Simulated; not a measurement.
# Phonons of MoPdPt in the AlB2 type

Question: is the lattice of MoPdPt in the AlB2 type stable, and if so, what are its coupling constant and resistivity?

Method: DFT PBE, scalar-relativistic, plane waves, PAW; PAW set soft_1.

This is a report of a sequence of runs, with most program output left out.

The structure was built from a prototype and need not be the compound's stable phase.

## (1) Set-up

Symmetry: P-6m2, No. 187, hexagonal system. Conventional cell: a = 3.682 Å, b = 3.682 Å, c = 3.866 Å, α = 90.00°, β = 90.00°, γ = 120.00°. Nearest to Mo lie 6 Pt at 2.87 Å and 6 Pd at 2.87 Å. Nearest to Pd lie 3 Pt at 2.13 Å and 6 Mo at 2.87 Å. Nearest to Pt lie 3 Pd at 2.13 Å and 6 Mo at 2.87 Å. Farther neighbours are not listed.

Coordinates:

```cif
data_structure
_symmetry_space_group_name_H-M 'P-6m2'
_symmetry_Int_Tables_number 187
_cell_length_a 3.6823
_cell_length_b 3.6823
_cell_length_c 3.8664
_cell_angle_alpha 90.000
_cell_angle_beta 90.000
_cell_angle_gamma 120.000
_cell_volume 45.40
loop_
_atom_site_label
_atom_site_type_symbol
_atom_site_symmetry_multiplicity
_atom_site_Wyckoff_symbol
_atom_site_fract_x
_atom_site_fract_y
_atom_site_fract_z
_atom_site_occupancy
Mo1 Mo 1 a 0.00000 0.00000 0.00000 1
Pd1 Pd 1 d 0.33333 0.66667 0.50000 1
Pt1 Pt 1 f 0.66667 0.33333 0.50000 1
```

## (2) Rough relaxation

Large forces or a large pressure at the start call for a first relaxation with loose thresholds.

input.yaml

```yaml
crystal:
  lattice:
    - [3.68232, 0.0, 0.0]
    - [-1.84116, 3.18898, 0.0]
    - [0.0, 0.0, 3.86644]
  atoms:
    - { symbol: Mo, position: [0.0, 0.0, 0.0] }
    - { symbol: Pd, position: [0.33333333, 0.66666667, 0.5] }
    - { symbol: Pt, position: [0.66666667, 0.33333333, 0.5] }
kpoints:
  mp_grid: { grid: [6, 6, 6] }
hamiltonian:
  xc: pbe
  pseudopotentials: { kind: paw, paw: { folder: soft_1 } }
scf:
  occupations: { method: gaussian, width: 0.1 }
output:
  forces: true
  stress: true
  eigenvalues: true
relax:
  adjacent_minimum: "off"
  f_tol: 0.05
  max_steps: 80
  cell: { stress_tol: 0.5 }
```

The run is started by

```console
dft run input.yaml --threads 4 --pin off --max-ram 12288MiB --backend cpu --events-out ev --progress --plain --runs-dir out
```

The job ended after 14 s (4 threads of Arm Neoverse V2, shared host; peak memory 0.39 GiB; 49 s of CPU time).

Relaxation path:

```
step  energy less that of the first step (eV)  largest force component (eV/Å)  pressure (GPa)  volume (Å³)
   1                                   0.0000                          0.0000           77.36        45.40
   2                                  -2.4055                          0.0000           32.41        49.80
   3                                  -3.7885                          0.0000           13.34        51.15
   4                                  -4.6538                          0.0000            4.89        51.05
   5                                  -5.3919                          0.0000            0.67        50.11
   6                                  -6.0551                          0.0000           -0.50        48.62
   7                                  -6.6949                          0.0000            0.14        46.87
   8                                  -7.1657                          0.0000            4.68        45.01
   9                                  -7.1959                          0.0000            7.10        44.38
  10                                  -7.2246                          0.0000           -0.29        45.49
  11                                  -7.2253                          0.0000            0.17        45.44
 12*                                  -7.3425                          0.0000            4.37        45.44
  13                                  -7.3587                          0.0000            0.91        46.06
  14                                  -7.3594                          0.0000           -0.02        46.23
 15*                                  -7.3597                          0.0000           -0.04        46.23
```

Relaxation steps marked * repeat the geometry before them on a plane-wave basis chosen anew for their cell, so energy and pressure can jump there.

Forces are held to the 12 operations that the run works with; a distortion that breaks them can't arise in this run.

```
     cell as run  before  after   change
           a (Å)   3.682  4.471  +21.4 %
           b (Å)   3.682  4.471  +21.4 %
           c (Å)   3.866  2.671  -30.9 %
volume (Å³/atom)   15.13  15.41   +1.8 %
```

Final coordinates:

```xyz
3
Lattice="4.4709 0.0000 0.0000 -2.2354 3.8719 0.0000 0.0000 0.0000 2.6708" Properties=species:S:1:pos:R:3 pbc="T T T"
Mo    0.0000    0.0000    0.0000
Pd    0.0000    2.5812    1.3354
Pt    2.2354    1.2906    1.3354
```

This step gave:

- pressure: -0.03886 GPa
- volume per atom: 15.41 Å³/atom
- metallic on mesh: yes
- gap on the k-mesh: 0 eV

The largest force is now zero by symmetry and the largest stress component 0.052 GPa.

## (3) Relaxation

The structure is brought to rest under this functional.

input.yaml, the sections that differ from step 2:

```yaml
crystal:
  lattice:
    - [4.4708550187, 0.0, 0.0]
    - [-2.2354275094, 3.8718740229, 0.0]
    - [0.0, 0.0, 2.6708462124]
  atoms:
    - { symbol: Mo, position: [0.0, 0.0, 0.0] }
    - { symbol: Pd, position: [0.3333333333, 0.6666666667, 0.5] }
    - { symbol: Pt, position: [0.6666666667, 0.3333333333, 0.5] }
kpoints:
  mp_grid: { grid: [9, 9, 12] }
relax:
  adjacent_minimum: "off"
  f_tol: 0.005
  max_steps: 80
  cell: { stress_tol: 0.05 }
# hamiltonian, scf, output: as in step 2
```

Elapsed: 16 s, on 4 threads; peak memory 0.48 GiB.

Relaxation path:

```
step  energy less that of the first step (eV)  largest force component (eV/Å)  pressure (GPa)  volume (Å³)
   1                                   0.0000                          0.0000            0.45        46.23
   2                                   0.0001                          0.0000           -0.66        46.45
   3                                  -0.0007                          0.0000            0.14        46.29
   4                                  -0.0007                          0.0000           -0.08        46.34
   5                                  -0.0007                          0.0000            0.00        46.32
   6                                  -0.0007                          0.0000            0.00        46.32
```

The log counts 1 steps on a newly chosen plane-wave basis, not all of them marked here; energy and pressure can jump at such steps.

```
conventional cell, symmetrised  before  after  change
                         a (Å)   4.471  4.468  -0.1 %
                         b (Å)   4.471  4.468  -0.1 %
                         c (Å)   2.671  2.679  +0.3 %
              volume (Å³/atom)   15.41  15.44  +0.2 %
```

The relaxed structure:

```
Mo Pd Pt
1.0
     4.46797    0.00000    0.00000
    -2.23399    3.86938    0.00000
     0.00000    0.00000    2.67937
Mo Pd Pt
1 1 1
Cartesian
  0.0000 0.0000 0.0000
  0.0000 2.5796 1.3397
  2.2340 1.2898 1.3397
```

This step gave:

```
pressure        : -0.001324 GPa
volume per atom : 15.44 Å³/atom
```

The largest force is now zero by symmetry and the largest stress component 0.0031 GPa.

## (4) Tight relaxation

No force is left; the cell is relaxed once more with another smearing and tight thresholds.

input.yaml, the sections that differ from step 3:

```yaml
crystal:
  lattice:
    - [4.4679713421, 0.0, 0.0]
    - [-2.2339856711, 3.8693766857, 0.0]
    - [0.0, 0.0, 2.6793716618]
  atoms:
    - { symbol: Mo, position: [0.0, 0.0, 0.0] }
    - { symbol: Pd, position: [0.3333333333, 0.6666666667, 0.5] }
    - { symbol: Pt, position: [0.6666666667, 0.3333333333, 0.5] }
scf:
  occupations: { method: methfessel_paxton, width: 0.2 }
relax:
  adjacent_minimum: "off"
  f_tol: 0.001
  max_steps: 60
  cell: { stress_tol: 0.01 }
# kpoints, hamiltonian, output: as in step 3
```

Elapsed: 14 s, on 4 threads; peak memory 0.48 GiB; 55 s of CPU time.

Little changed from the start: no atom moved by 0.005 Å and no cell edge by 0.1 %.

Numbers from this step:

```yaml
pressure: 6.51e-5 GPa
```

The largest force is now zero by symmetry and the largest stress component 1.1e-4 GPa, small enough for phonons.

## (5) Phonons by linear response: q 2×2×2, k 4×4×6

Couplings are defined for a stable lattice alone, so phonons come first.

input.yaml

```yaml
crystal:
  lattice:
    - [4.4681011203, 0.0, 0.0]
    - [-2.2340505602, 3.8694890768, 0.0]
    - [0.0, 0.0, 2.6787944798]
  atoms:
    - { symbol: Mo, position: [0.0, 0.0, 0.0] }
    - { symbol: Pd, position: [0.3333333333, 0.6666666667, 0.5] }
    - { symbol: Pt, position: [0.6666666667, 0.3333333333, 0.5] }
kpoints:
  mp_grid: { grid: [4, 4, 6] }
hamiltonian:
  xc: pbe
  pseudopotentials: { kind: paw, paw: { folder: soft_1 } }
scf:
  occupations: { method: methfessel_paxton, width: 0.2 }
output:
  eigenvalues: true
phonons:
  method: dfpt
  qmesh: [2, 2, 2]
  temperatures: { t_max: 1000, t_step: 50 }
  qpath:
    path:
      - [[0.0, 0.0, 0.0], [0.5, 0.0, 0.0], [0.33333333, 0.33333333, 0.0], [0.0, 0.0, 0.0], [0.0, 0.0, 0.5], [0.5, 0.0, 0.5], [0.33333333, 0.33333333, 0.5], [0.0, 0.0, 0.5]]
      - [[0.5, 0.0, 0.5], [0.5, 0.0, 0.0]]
      - [[0.33333333, 0.33333333, 0.5], [0.33333333, 0.33333333, 0.0]]
    npoints: 10
```

Wall time 27 s (4 threads); peak memory 0.54 GiB; 1.7 min of CPU time.

This step gave:

```
share of imaginary modes in the plain interpolation between solved wavevectors : 0.003
highest frequency, solved or plainly interpolated                              : 245.6 cm⁻¹
```

Solved on the 2×2×2 mesh alone; all other wavevectors are interpolated. The phonon branches at the labelled points (cm⁻¹):

```
    point  branch 1  branch 2  branch 3  branch 4  branch 5  branch 6  branch 7  branch 8  branch 9
        Γ         0         0         0        37       109       109       140       230       230
  halfway        22        40        45        97       108       119       122       224       234
        M        -3        55        61        98       110       120       148       216       238
  halfway        10        52        54        96       115       124       151       209       242
        K        16        48        49        94       123       123       156       203       244
  halfway        19        43        47       108       111       116       122       220       237
        Γ         0         0         0        37       109       109       140       230       230
  halfway        52        52        57       111       111       135       168       230       230
        A       -66        75        75       112       112       183       221       229       229
  halfway        56        56       104       107       120       188       224       224       234
        L        30       102       103       127       135       191       215       228       240
  halfway        31       106       108       122       140       194       207       227       243
        H        30       113       114       115       148       198       199       226       246
  halfway        50        73       107       111       120       190       220       224       237
        A       -66        75        75       112       112       183       221       229       229
jump to L        30       102       103       127       135       191       215       228       240
  halfway        48        99       105       118       132       140       174       215       239
        M        -3        55        61        98       110       120       148       216       238
jump to H        30       113       114       115       148       198       199       226       246
  halfway        40       105       106       112       150       150       170       202       245
        K        16        48        49        94       123       123       156       203       244
```

Lowest modes at the softest wavevector of the mesh. Modes at q = (0.000, 0.000, 0.500), with each element's share of the kinetic energy (negative means imaginary):

```
mode  frequency (cm⁻¹)  Mo %  Pd %  Pt %
   1             -65.5   100     0     0
   2              74.7     0    30    70
   3              74.7     0    30    70
   4             112.1   100     0     0
   5             112.1   100     0     0
   6             182.8     0     0   100
```

Displacements in mode 1 (-65.5 cm⁻¹), the largest set to 1, in the home cell:
```
Mo1 0.00 0.00 1.00
Pd2 0.00 0.00 0.00
Pt3 0.00 0.00 0.00
```

Displacements in mode 6 (182.8 cm⁻¹), the largest set to 1, in the home cell:
```
Mo1  0.00  0.00  0.00
Pd2  0.00  0.00 -0.02
Pt3  0.00  0.00  1.00
```

Among the solved wavevectors the lowest mode, translations apart, is -65.5 cm⁻¹, imaginary.

## (6) Phonons by linear response: q 3×3×3, k 6×6×9

An imaginary mode on so few k-points may come from the sampling, so the phonons are repeated with another q and k mesh.

Changes to input.yaml since step 5:

```diff
@@ -10,3 +10,3 @@
 kpoints:
-  mp_grid: { grid: [4, 4, 6] }
+  mp_grid: { grid: [6, 6, 9] }
 hamiltonian:
@@ -20,3 +20,3 @@
   method: dfpt
-  qmesh: [2, 2, 2]
+  qmesh: [3, 3, 3]
   temperatures: { t_max: 1000, t_step: 50 }
```

Elapsed: 2.5 min, on 4 threads; peak memory 0.94 GiB; 9.5 min of CPU time.

This step gave:

```yaml
share_of_imaginary_modes_in_the_plain_interpolation_between_solved_wavevectors: 0.0061
highest_frequency_solved_or_plainly_interpolated: 245 cm⁻¹
```

Solved on the 3×3×3 mesh alone; all other wavevectors are interpolated. Phonon branches along the path, in cm⁻¹:

```
    point  branch 1  branch 2  branch 3  branch 4  branch 5  branch 6  branch 7  branch 8  branch 9
        Γ         0         0         0        59       131       154       154       230       230
  halfway        31        43        53        99       117       136       143       223       234
        M        26        54        68       103       116       132       141       216       240
  halfway        15        38        67       102       117       131       152       212       242
        K       -41        46        68       100       119       127       163       208       245
  halfway        35        37        52       114       114       132       140       221       236
        Γ         0         0         0        59       131       154       154       230       230
  halfway        49        49       133       133       143       162       175       228       228
        A        63        63       113       113       196       206       226       226       231
  halfway        50       100       130       130       194       195       219       231       231
        L        34       129       129       130       186       195       213       230       236
  halfway        43       116       124       136       189       195       206       230       238
        H        49       104       117       144       192       195       199       230       240
  halfway        50       108       128       132       193       195       216       231       233
        A        63        63       113       113       196       206       226       226       231
jump to L        34       129       129       130       186       195       213       230       236
  halfway        45       122       124       130       144       150       176       214       237
        M        26        54        68       103       116       132       141       216       240
jump to H        49       104       117       144       192       195       199       230       240
  halfway        20       113       115       146       150       154       175       202       242
        K       -41        46        68       100       119       127       163       208       245
```

Lowest modes at the softest wavevector of the mesh. Modes at q = (0.333, 0.333, 0.000), with each element's share of the kinetic energy (negative means imaginary):

```
mode  frequency (cm⁻¹)  Mo %  Pd %  Pt %
   1             -40.7     0    37    63
   2              45.9     0     0   100
   3              68.4     0   100     0
   4              99.9   100     0     0
   5             118.8    75     0    25
   6             127.0    90    10     0
```

Displacements in mode 1 (-40.7 cm⁻¹), the largest set to 1, in the home cell (x, y, z of the real part, then of the imaginary part):
```
Mo1  0.00  0.00  0.00  0.00  0.00  0.00
Pd2  0.97 -0.23  0.00 -0.23 -0.97  0.00
Pt3  0.66 -0.70  0.00  0.70  0.66  0.00
```

Displacements in mode 6 (127.0 cm⁻¹), the largest set to 1, in the home cell (x, y, z of the real part, then of the imaginary part):
```
Mo1  0.99  0.13  0.00  0.13 -0.99  0.00
Pd2 -0.31  0.04  0.00 -0.04 -0.31  0.00
Pt3  0.00  0.00  0.00  0.00  0.00  0.00
```

The modes has structure finer than the step of the table below, so its rows give means over 10 cm⁻¹, whole bins alone (the curve runs from -50.7 to 262 cm⁻¹). Peaks (cm⁻¹: height): Mo 128.5: 0.108, 187.5: 0.0220; Pd 45.8: 0.0179, 130.5: 0.0165, 169.8: 0.0123, 187.5: 0.0153, 215.1: 0.0564, 236.8: 0.0561; Pt 45.8: 0.0400, 67.5: 0.0135, 89.1: 0.0146, 130.5: 0.0427, 156.0: 0.0171, 193.5: 0.0209, 236.8: 0.0278.

Phonopy on the run's constants, 15x15x21 mesh, Gaussian sigma 2.2 cm⁻¹. Modes against wavenumber; means over each step; values in 1/cm⁻¹/cell:

```
wavenumber (cm⁻¹)       Mo       Pd       Pt
              -40   9.5e-7   2.0e-4   3.5e-4
              -30   1.1e-5   5.1e-4   8.9e-4
              -20   1.6e-5   5.6e-4   9.9e-4
              -10   2.4e-5   6.3e-4  0.00111
                0   2.1e-5   1.0e-4   1.9e-4
               10   1.0e-4   3.7e-4   6.7e-4
               20   3.6e-4  0.00140  0.00262
               30  0.00117  0.00422  0.00880
               40  0.00238   0.0130   0.0287
               50  0.00213   0.0129   0.0276
               60  0.00142  0.00682  0.00904
               70  0.00130  0.00643  0.00914
               80  0.00152  0.00529  0.00455
               90  0.00173  0.00547   0.0111
              100  0.00546  0.00451  0.00673
              110   0.0207  0.00766   0.0126
              120   0.0620  0.00728   0.0169
              130   0.0857   0.0124   0.0322
              140   0.0326  0.00574   0.0195
              150   0.0205  0.00440  0.00970
              160   0.0107  0.00284  0.00807
              170   0.0111  0.00712  0.00817
              180   0.0133  0.00205  0.00846
              190   0.0163  0.00810   0.0158
              200  0.00400   0.0120  0.00452
              210  0.00197   0.0379  0.00614
              220  0.00146   0.0423  0.00992
              230  0.00117   0.0486   0.0157
              240   9.6e-4   0.0379   0.0192
              250   1.7e-5  0.00129   7.2e-4
```

No LO-TO term; unit eigenvectors of the mass-weighted matrix. The modes at Γ (shares of kinetic energy by element, %):

```
mode  frequency (cm⁻¹)  symmetry  Mo %  Pd %  Pt %
   1               0.0   unnamed    24    27    49
   2               0.0   unnamed    24    27    49
   3               0.0   unnamed    24    27    49
   4              58.7      A2''     4    50    45
   5             130.8      A2''    71    23     6
   6             154.0        E'    75     4    21
   7             154.0        E'    75     4    21
   8             230.4        E'     1    69    30
   9             230.4        E'     1    69    30
```

Displacements in mode 4 (58.7 cm⁻¹), the largest set to 1:
```
Mo1  0.00  0.00  0.31
Pd2  0.00  0.00  1.00
Pt3  0.00  0.00 -0.70
```

Displacements in mode 6 (154.0 cm⁻¹), the largest set to 1:
```
Mo1 -0.01  1.00  0.00
Pd2  0.00 -0.23  0.00
Pt3  0.00 -0.37  0.00
```

Among the solved wavevectors the lowest mode, translations apart, is -40.7 cm⁻¹, imaginary.

## (7) Results

- phonon run of the rows without a label of their own: PBE, q 3×3×3, k 6×6×9
- softest mode on the q mesh: -40.7 cm⁻¹ at q = (0.333, 0.333, 0)
- highest frequency, solved or plainly interpolated: 245 cm⁻¹

**Reading.** The lattice is dynamically unstable at this level: a mode at q = (0.333, 0.333, 0) is imaginary, 40.7i cm⁻¹, so no harmonic coupling constant or resistivity is defined for this structure. These meshes are coarse, and single modes of a metal can move by tens of cm⁻¹ with the k mesh. The coarser mesh found an imaginary mode at another wavevector, which this mesh lacks. Spin–orbit coupling, left out here, matters for Pt. The phonon runs are not spin-polarised. The structure was built by hand as an ordered model, and its stability against other phases was not tested.

[Logs are printed without paths, hosts, clocks, repeated set-up lines and the standing remarks that a program may print on its own settings, such as how far it seeks lower states.]

[Hosts, paths, dates, database ids (printed as entryN), source tags and the programs' standing remarks are cut or masked in the printed files.]
